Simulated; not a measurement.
**Ti2NO2 monolayer: a soft mode frozen in**

Which phase does Ti2NO2 monolayer fall into along its unstable mode, and how much energy does it gain?

Method: DFT PBEsol, scalar-relativistic, plane waves, PAW.

Most raw output is cut from this account.

### Step 1. The starting structure

The cell holds 5 atoms: 1 N, 2 Ti and 2 O. Cell: a = 2.963 Å, b = 2.963 Å, c = 32.600 Å, α = 90.0°, β = 90.0°, γ = 120.0°. Vacuum lies along c.

### Step 2. The dispersion

The cell comes from relaxations at this level that are not shown. Stability and thermal properties need the whole zone. Linear response on a 4×4×1 q mesh gives force constants as far as a supercell of that size would.

Input file input.yaml:

```yaml
crystal:
  lattice:
    - [2.9632054967, 0.0, 0.0]
    - [-1.4816027483, 2.5662112368, 0.0]
    - [0.0, 0.0, 32.6]
  atoms:
    - { symbol: "N", position: [0.0, 0.0, 0.3067484663] }
    - { symbol: Ti, position: [0.3333333333, 0.6666666667, 0.3451694376] }
    - { symbol: Ti, position: [0.6666666667, 0.3333333333, 0.268327495] }
    - { symbol: O, position: [0.6666666667, 0.3333333333, 0.3741379491] }
    - { symbol: O, position: [0.3333333333, 0.6666666667, 0.2393589835] }
  periodic: [true, true, false]
kpoints:
  mp_grid: { grid: [20, 20, 1] }
hamiltonian:
  xc: pbesol
scf:
  occupations: { method: methfessel_paxton, width: 0.15 }
output:
  eigenvalues: true
phonons:
  method: dfpt
  qmesh: [4, 4, 1]
  temperatures: { t_max: 1000, t_step: 50 }
  qpath:
    path:
      - [0.0, 0.0, 0.0]
      - [0.5, 0.0, 0.0]
      - [0.33333333, 0.33333333, 0.0]
      - [0.0, 0.0, 0.0]
    npoints: 10
```

Launch:

```console
dft run input.yaml --threads 8 --pin off --max-ram 14336MiB --backend cpu --events-out ev --progress --plain --runs-dir out
```

Elapsed: 14 min, on 8 threads of Arm Neoverse V2, shared host; peak memory 5.3 GiB; 1.8 h of CPU time.

This run has no spin polarisation, although Ti can carry a moment.

Numbers from this step:

```yaml
gap_on_the_k_mesh: 0 eV
sum_rule_residual_before_enforcement: 2.52e-5 eV/Å²
lowest_frequency_on_the_path: -274.0 cm⁻¹
point_group: -3m
highest_frequency_on_the_path_or_at_a_solved_wavevector: 666.8 cm⁻¹
area_per_atom: 1.521 Å²
highest_optical_mode_at_the_zone_centre_no_lo_to_term: 666.8 cm⁻¹
lowest_optical_zone_centre_mode: -127.7 cm⁻¹
lowest_mode_on_the_q_mesh_acoustic_modes_at_gamma_apart: -247.9 cm⁻¹
```

Frequencies (cm⁻¹) solved at each irreducible wavevector; negative means imaginary. Frequencies by wavevector, by row:

```tsv
q in reciprocal lattice units	star	mode 1	mode 2	mode 3	mode 4	mode 13	mode 14	mode 15
0 0 0	1	-127.7	-127.7	0	0	596.2	607.4	666.8
0 0.25 0	6	-247.9	-124.3	122.2	161.6	558.7	559.8	628
0 -0.5 0	3	50.2	193.5	195.9	228.8	533.6	551.3	632.7
0.25 0.25 0	6	-222.7	68.3	219.5	222.3	540.2	548	611.1
```

Interpolated from a 4×4×1 q mesh. The phonon branches at the labelled points (cm⁻¹):

```tsv
point	branch 1	branch 2	branch 3	branch 4	branch 12	branch 13	branch 14	branch 15
Γ	-128	-128	0	0	503	596	607	667
halfway	-248	-124	122	162	478	559	560	628
M	50	194	196	229	524	534	551	633
halfway	-149	165	191	219	530	536	552	619
K	-94	104	104	249	521	542	542	606
halfway	-274	95	121	142	496	550	557	623
Γ	-128	-128	0	0	503	596	607	667
```

Symmetry leaves 4 wavevectors to solve. The lowest mode among them, the acoustic zeros apart, lies at q = (0, 0.25, 0) and is imaginary, 247.9i cm⁻¹, so the energy falls along it. Between them the interpolated path dips to 274i cm⁻¹.

### Step 3. The mode frozen in, largest atomic shift 0 Å

The mode followed lies at Γ with frequency 127.7i cm⁻¹ and is 2-fold degenerate, one of the unstable modes though not the softest. At small amplitude the distorted cell has space group no. 2 by a symmetry search on the positions. The undistorted cell that holds it gives the zero of energy on the same k mesh.

input.yaml, the sections that differ from step 2:

```yaml
kpoints:
  mp_grid: { grid: [18, 18, 1] }
output:
  forces: true
  stress: true
  eigenvalues: true
# crystal, hamiltonian, scf: as in step 2
# phonons: removed
```

The job ended after 2.2 s (8 threads; peak memory 0.81 GiB).

This run has no spin polarisation although its electron count is odd.

Numbers from this step:

| Quantity | Value |
| --- | --- |
| energy from the undistorted cell | 0 meV/atom |

### Step 4. The mode frozen in, largest atomic shift 0.04 Å

The atoms are moved along the unstable eigenvector, the largest shift by 0.04 Å, with the cell fixed.

input.yaml, the sections that differ from step 3:

```yaml
crystal:
  lattice:
    - [2.9632054967, 0.0, 0.0]
    - [-1.4816027483, 2.5662112368, 0.0]
    - [0.0, 0.0, 32.6]
  atoms:
    - { symbol: "N", position: [0.0, 0.0, 0.3067484663] }
    - { symbol: Ti, position: [0.3488739245, 0.6754798847, 0.3451694376] }
    - { symbol: Ti, position: [0.6511260755, 0.3245201153, 0.268327495] }
    - { symbol: O, position: [0.6582732273, 0.3285733335, 0.3741379491] }
    - { symbol: O, position: [0.3417267727, 0.6714266665, 0.2393589835] }
  periodic: [true, true, false]
# kpoints, hamiltonian, scf, output: as in step 3
```

Wall time 8.5 s (8 threads); peak memory 1.2 GiB; 65 s of CPU time.

This step gave:

* energy from the undistorted cell: -0.927 meV/atom

The energy, extrapolated to zero smearing, is -0.93 meV/atom against the undistorted cell.

### Step 5. Energy along the mode, all amplitudes (two of the runs are shown above)

An imaginary frequency means negative curvature, so the energy should fall and then rise again as anharmonic terms take over.

Numbers from this step:

| Property | Result |
| --- | --- |
| depth at the lowest point sampled | 0.927 meV/atom |
| largest atomic shift at that point | 0.04 Å |

Energy from the parent against largest shift of an atom, one sign:

```tsv
largest shift of an atom, one sign (Å)	energy from the parent (meV/atom)
0.0000	0
0.0400	-0.927
0.0800	-0.545
0.1400	13.9
```

Displacement at unit largest shift by atom:

```tsv
atom	x (Å)	y (Å)	z (Å)	size
N1	0.000	0.000	0.000	0.000
Ti2	0.825	0.565	0.000	1.000
Ti3	-0.825	-0.565	0.000	1.000
O4	-0.445	-0.305	0.000	0.539
O5	0.445	0.305	0.000	0.539
```

The lowest of the steps tried is at 0.04 Å, 0.927 meV/atom below the parent; the bottom of the well need not coincide with a step.

### Step 6. Relaxing from the distorted cell

Starting from the lowest point found, all atoms and the cell are let go, so that strain and other modes of the same symmetry can join in.

Changes to input.yaml since step 4:

```diff
@@ -22 +22,10 @@
   eigenvalues: true
+  write_density: true
+  write_potential: true
+  elf: true
+  volumetric_format: npy
+relax:
+  adjacent_minimum: "off"
+  f_tol: 0.002
+  max_steps: 120
+  cell: { stress_2d_tol: 0.005 }
```

Wall time 2.7 min (8 threads); peak memory 1.3 GiB.

Relaxation path:

```tsv
step	energy less that of the first step (eV)	largest force component (eV/Å)	volume (Å³)
1	0.0000	0.0604	247.90
2	-0.0004	0.0678	248.57
3	-0.0008	0.0597	248.86
4	-0.0024	0.0461	249.18
5	-0.0030	0.0607	249.91
6	-0.0034	0.0744	249.41
7	-0.0034	0.0133	249.87
8	-0.0035	0.0197	249.66
9	-0.0035	0.0033	249.70
10	-0.0035	0.0007	249.71
11	-0.0035	0.0003	249.71
12*	-0.0052	0.0003	249.71
13	-0.0051	0.0034	249.79
14	-0.0051	0.0003	249.79
15*	-0.0052	0.0003	249.79
```

Relaxation steps marked * repeat the geometry before them on a plane-wave basis chosen anew for their cell, so energy and pressure can jump there. Relaxation step 6 was tried and not accepted.

The run keeps the 2 symmetry operations that it works with, so distortions that break them were not tested.

```tsv
cell as run	before	after	change
a (Å)	2.963	2.969	+0.2 %
b (Å)	2.963	2.986	+0.8 %
γ (°)	120.00	120.18	+0.2 %
```

The atoms that moved most (Å, along periodic axes as changes of fractional coordinates times the final cell, across vacuum about the mean position):

```tsv
atom	dx	dy	dz	length
Ti2	0.034	0.016	0.003	0.037
Ti3	-0.034	-0.016	-0.003	0.037
O5	0.011	0.004	0.012	0.017
O4	-0.011	-0.004	-0.012	0.017
```

Final coordinates:

```cif
data_structure
_symmetry_space_group_name_H-M 'P 1'
_symmetry_Int_Tables_number 1
_cell_length_a 2.9690
_cell_length_b 2.9855
_cell_length_c 32.6000
_cell_angle_alpha 90.000
_cell_angle_beta 90.000
_cell_angle_gamma 120.181
_cell_volume 249.79
loop_
_atom_site_label
_atom_site_type_symbol
_atom_site_fract_x
_atom_site_fract_y
_atom_site_fract_z
_atom_site_occupancy
N1 N 0.00000 0.00000 0.30675 1
Ti2 Ti 0.36331 0.68173 0.34526 1
Ti3 Ti 0.63669 0.31827 0.26823 1
O4 O 0.65362 0.32682 0.37378 1
O5 O 0.34638 0.67318 0.23972 1
```

This step gave:

- area per atom: 1.532 Å²

ELF in the ac plane at fractional y = 0.318, with atoms of Ti and O within 0.2 Å of it. It is the smooth field of the valence electrons, not physical close to the nuclei.

Values, 24 rows by 15 columns, each cell a mean:
```
0.00 0.00 0.00 0.00 0.00 0.00 0.00 0.00 0.00 0.00 0.00 0.00 0.00 0.00 0.00
0.00 0.00 0.00 0.00 0.00 0.00 0.00 0.00 0.00 0.00 0.00 0.00 0.00 0.00 0.00
0.00 0.00 0.00 0.00 0.00 0.00 0.00 0.00 0.00 0.00 0.00 0.00 0.00 0.00 0.00
0.00 0.00 0.00 0.00 0.00 0.00 0.00 0.00 0.00 0.00 0.00 0.00 0.00 0.00 0.00
0.00 0.00 0.00 0.00 0.00 0.00 0.00 0.00 0.00 0.00 0.00 0.00 0.00 0.00 0.00
0.00 0.00 0.00 0.00 0.00 0.00 0.00 0.00 0.00 0.00 0.00 0.00 0.00 0.00 0.00
0.00 0.00 0.00 0.00 0.00 0.00 0.00 0.00 0.00 0.00 0.00 0.00 0.00 0.00 0.00
0.00 0.00 0.00 0.00 0.00 0.00 0.00 0.00 0.00 0.00 0.00 0.00 0.00 0.00 0.00
0.00 0.00 0.00 0.00 0.00 0.00 0.00 0.00 0.00 0.00 0.00 0.00 0.00 0.00 0.00
0.00 0.00 0.00 0.00 0.00 0.00 0.00 0.00 0.00 0.00 0.00 0.00 0.00 0.00 0.00
0.00 0.00 0.00 0.00 0.00 0.00 0.00 0.00 0.00 0.00 0.00 0.00 0.00 0.00 0.00
0.00 0.00 0.00 0.00 0.00 0.00 0.00 0.00 0.00 0.00 0.00 0.00 0.00 0.00 0.00
0.00 0.00 0.00 0.00 0.00 0.00 0.00 0.00 0.00 0.00 0.00 0.00 0.00 0.00 0.00
0.01 0.00 0.00 0.00 0.01 0.02 0.05 0.07 0.10 0.11 0.11 0.10 0.08 0.05 0.03
0.29 0.09 0.03 0.05 0.18 0.43 0.62 0.71 0.72 0.68 0.66 0.70 0.72 0.66 0.52
0.16 0.11 0.12 0.12 0.13 0.20 0.35 0.48 0.54 0.52 0.51 0.53 0.52 0.45 0.30
0.50 0.58 0.60 0.59 0.54 0.44 0.31 0.22 0.18 0.16 0.15 0.14 0.15 0.23 0.37
0.15 0.26 0.33 0.30 0.19 0.16 0.34 0.54 0.51 0.38 0.37 0.50 0.57 0.40 0.16
0.33 0.46 0.52 0.52 0.47 0.34 0.19 0.10 0.08 0.10 0.10 0.09 0.06 0.08 0.17
0.02 0.03 0.04 0.04 0.03 0.02 0.01 0.01 0.00 0.00 0.00 0.00 0.00 0.01 0.01
0.00 0.00 0.00 0.00 0.00 0.00 0.00 0.00 0.00 0.00 0.00 0.00 0.00 0.00 0.00
0.00 0.00 0.00 0.00 0.00 0.00 0.00 0.00 0.00 0.00 0.00 0.00 0.00 0.00 0.00
0.00 0.00 0.00 0.00 0.00 0.00 0.00 0.00 0.00 0.00 0.00 0.00 0.00 0.00 0.00
0.00 0.00 0.00 0.00 0.00 0.00 0.00 0.00 0.00 0.00 0.00 0.00 0.00 0.00 0.00
```
Columns run along a (3.0 Å), rows up along c (32.6 Å). Atoms in or near the plane, at fractional coordinates: Ti at (0.64, 0.27), O at (0.65, 0.37).

Valence density in the ac plane at fractional y = 0.318, with atoms of Ti and O within 0.2 Å of it. It is the smooth field of the valence electrons, not physical close to the nuclei.

Ten steps, logarithmic in the rise over the least value, from '_' (0.0 e/Å³) to '@' (7.1 e/Å³), each cell a mean:
```
______________________________
______________________________
______________________________
______________________________
______________________________
______________________________
______________________________
______________________________
______________________________
______________________________
______________________________
______________________________
______________________________
______________________________
::........::==++####%%##**==--
------------==++**######**====
============------====--------
----------==**%%@@@@@@@@%%**==
::--------::::::::----::::::::
______________________________
______________________________
______________________________
______________________________
______________________________
```
Columns run along a (3.0 Å), rows up along c (32.6 Å). Atoms in or near the plane, at fractional coordinates: Ti at (0.64, 0.27), O at (0.65, 0.37).

Electrostatic potential energy in the ac plane at fractional y = 0.318, with atoms of Ti and O within 0.2 Å of it. With pseudopotentials it is smooth inside the atoms' cores, unlike the true potential.

Ten even steps from '_' (-32 eV) to '@' (0 eV), each cell a mean:
```
@@@@@@@@@@@@@@@@@@@@@@@@@@@@@@
@@@@@@@@@@@@@@@@@@@@@@@@@@@@@@
@@@@@@@@@@@@@@@@@@@@@@@@@@@@@@
@@@@@@@@@@@@@@@@@@@@@@@@@@@@@@
@@@@@@@@@@@@@@@@@@@@@@@@@@@@@@
@@@@@@@@@@@@@@@@@@@@@@@@@@@@@@
@@@@@@@@@@@@@@@@@@@@@@@@@@@@@@
@@@@@@@@@@@@@@@@@@@@@@@@@@@@@@
@@@@@@@@@@@@@@@@@@@@@@@@@@@@@@
@@@@@@@@@@@@@@@@@@@@@@@@@@@@@@
@@@@@@@@@@@@@@@@@@@@@@@@@@@@@@
@@@@@@@@@@@@@@@@@@@@@@@@@@@@@@
@@@@@@@@@@@@@@@@@@@@@@@@@@@@@@
@@@@@@@@@@@@@@@@@@@@@@@@@@@@@@
@@@@@@@@@@@@%%**++======++##@@
**++++++++****++========++**##
####****######************####
**######**==..____________..==
@@@@@@@@@@%%%%####****####%%%%
@@@@@@@@@@@@@@@@@@@@@@@@@@@@@@
@@@@@@@@@@@@@@@@@@@@@@@@@@@@@@
@@@@@@@@@@@@@@@@@@@@@@@@@@@@@@
@@@@@@@@@@@@@@@@@@@@@@@@@@@@@@
@@@@@@@@@@@@@@@@@@@@@@@@@@@@@@
```
Columns run along a (3.0 Å; values clipped at the 3rd and 97th percentile), rows up along c (32.6 Å). Atoms in or near the plane, at fractional coordinates: Ti at (0.64, 0.27), O at (0.65, 0.37).

The distorted start has space group P-1; the relaxation ends in C2/m.

### Step 7. The new phase in its own primitive cell

The relaxed structure is symmetrised, reduced to its primitive cell and relaxed tightly, as its phonons need.

Input file input.yaml:

```yaml
crystal:
  lattice:
    - [2.9689449926, -0.0094813809, 0.0]
    - [-1.492683613, 2.5855815345, 0.0]
    - [0.0, 0.0, 32.6]
  atoms:
    - { symbol: "N", position: [0.0, 0.0, 0.3067484663] }
    - { symbol: Ti, position: [0.3633126859, 0.6817323866, 0.3452621307] }
    - { symbol: Ti, position: [0.6366873141, 0.3182676134, 0.2682348019] }
    - { symbol: O, position: [0.653621106, 0.3268230988, 0.3737803407] }
    - { symbol: O, position: [0.346378894, 0.6731769012, 0.2397165919] }
  periodic: [true, true, false]
kpoints:
  mp_grid: { grid: [14, 14, 1] }
hamiltonian:
  xc: pbesol
scf:
  occupations: { method: methfessel_paxton, width: 0.15 }
output:
  forces: true
  stress: true
  eigenvalues: true
relax:
  adjacent_minimum: "off"
  f_tol: 0.001
  max_steps: 60
  cell: { stress_2d_tol: 0.002 }
```

Wall time 46 s (8 threads); peak memory 1.1 GiB.

Little changed from the start: no atom moved by 0.005 Å and no cell edge by 0.1 %.

Numbers from this step:

* area per atom: 1.533 Å²

The largest force component left is 0.025 meV/Å, within the tolerances set.

### Step 8. Modes of the new phase, k-mesh 14×14×1

A relaxed structure may still be a saddle point, so its zone-centre modes are computed. No field response is asked, since the mesh shows no gap.

Input file input.yaml:

```yaml
crystal:
  lattice:
    - [2.9691037656, -0.0095596177, 0.0]
    - [-1.4928311856, 2.5857028887, 0.0]
    - [0.0, 0.0, 32.6]
  atoms:
    - { symbol: "N", position: [0.0, 0.0, 0.3067484663] }
    - { symbol: Ti, position: [0.3636324294, 0.6818367277, 0.3452657232] }
    - { symbol: Ti, position: [0.6363675706, 0.3181632723, 0.2682312094] }
    - { symbol: O, position: [0.6532262595, 0.3266177455, 0.373781904] }
    - { symbol: O, position: [0.3467737405, 0.6733822545, 0.2397150286] }
  periodic: [true, true, false]
kpoints:
  mp_grid: { grid: [14, 14, 1] }
hamiltonian:
  xc: pbesol
scf:
  occupations: { method: methfessel_paxton, width: 0.15 }
output:
  eigenvalues: true
phonons:
  method: dfpt
```

The job ended after 3 min (8 threads; peak memory 2.5 GiB).

Numbers from this step:

```yaml
sum_rule_residual_before_enforcement: 4.93e-5 eV/Å²
highest_optical_mode_at_the_zone_centre_no_lo_to_term: 658.7 cm⁻¹
lowest_optical_zone_centre_mode: 86.97 cm⁻¹
```

Patterns of degenerate modes are one choice out of their space. Modes at Γ, with each element's share of the kinetic energy:

```tsv
mode	frequency (cm⁻¹)	N %	Ti %	O %
1	0.0	10	68	23
2	0.0	10	68	23
3	0.0	10	68	23
4	87.0	0	95	5
5	161.1	0	94	6
6	288.3	0	55	45
7	309.3	0	18	82
8	363.3	0	5	95
9	373.0	3	27	70
10	378.8	43	30	27
11	485.8	47	2	51
12	532.2	79	9	13
13	589.8	0	34	66
14	604.9	20	10	69
15	658.7	78	19	3
```

Displacements in mode 4 (87.0 cm⁻¹), the largest set to 1:
```
N1   0.00  0.00  0.00
Ti2  0.58 -1.00  0.00
Ti3 -0.58  1.00  0.00
O4   0.22 -0.39  0.00
O5  -0.22  0.39  0.00
```

Displacements in mode 15 (658.7 cm⁻¹), the largest set to 1:
```
N1  -0.28 -0.16  1.00
Ti2  0.05  0.03 -0.19
Ti3  0.05  0.03 -0.19
O4  -0.02 -0.01  0.13
O5  -0.02 -0.01  0.13
```

Before it was imposed, the acoustic sum rule was missed by 4.9e-5 eV/Å². Small misses are needed for a sound result but don't prove that mesh and cutoff are converged. The lowest optical mode is real, 87.0 cm⁻¹.

### Step 9. The phases reached

The phases reached along the modes that were followed are set side by side.

Energies are those of the first relaxation, on the mesh of the frozen mode; space group, volume and gap are those of the last relaxation. Phases, by row:

```tsv
mode frozen in	space group	energy from parent (meV/atom)	volume (Å³/atom)	gap on mesh (eV)	lowest zone-centre optical mode (cm⁻¹)	largest shift (Å)
parent	P-3m1	0	49.58	0	–	–
q = (0, 0, 0), 128i cm⁻¹	C2/m	-1.98	49.96	0	87	0.077
q = (0, 0, 0), 128i cm⁻¹	C2/m	-1.98	49.96	0	87	0.077
```

### Step 10. Summary of results

| Property | Result |
| --- | --- |
| unstable mode of the parent | q = (0, 0, 0), 128i cm⁻¹ |
| depth at the lowest point sampled | 0.927 meV/atom |
| largest atomic shift at that point | 0.04 Å |
| space group reached (within 0.01 Å) | C2/m |
| energy gained over the parent (first relaxation, on the mesh of the frozen mode) | 1.98 meV/atom |
| area per atom, phase reached | 1.53 Å² |
| lowest optical zone-centre mode, phase reached | 87.0 cm⁻¹ |
| highest optical mode at the zone centre (no LO-TO term), phase reached | 659 cm⁻¹ |

Along this mode the structure falls into C2/m, 1.98 meV/atom below the parent. At the parent's cell the well is 0.927 meV/atom deep on the steps tried, with its lowest point at a shift of 0.04 Å. Relaxing atoms and cell changes the gain by +1.06 meV/atom against the lowest step (energies at zero smearing). The new phase has no imaginary mode at the zone centre of its cell; other wavevectors were not checked. How so shallow a well moves with the k mesh was not tested. Each path keeps the symmetry of its pattern, so a lower phase may lie along a pattern not tried. With no gap, or one that is small against the smearing, the frequencies hang on the k mesh and the smearing, most of all near Kohn anomalies. The phonon runs are without spin polarisation, although the cell has an odd electron count. In a sheet or slab the interpolated bending branch near Γ is rough, since the rotational sum rule isn't imposed. The starting cell was built on a prototype and not taken from a measurement.

[Logs are printed without paths, hosts, clocks, repeated set-up lines and the standing remarks that a program may print on its own settings, such as how far it seeks lower states.]

[Hosts, paths, dates, database ids (printed as entryN), source tags and the programs' standing remarks are cut or masked in the printed files.]
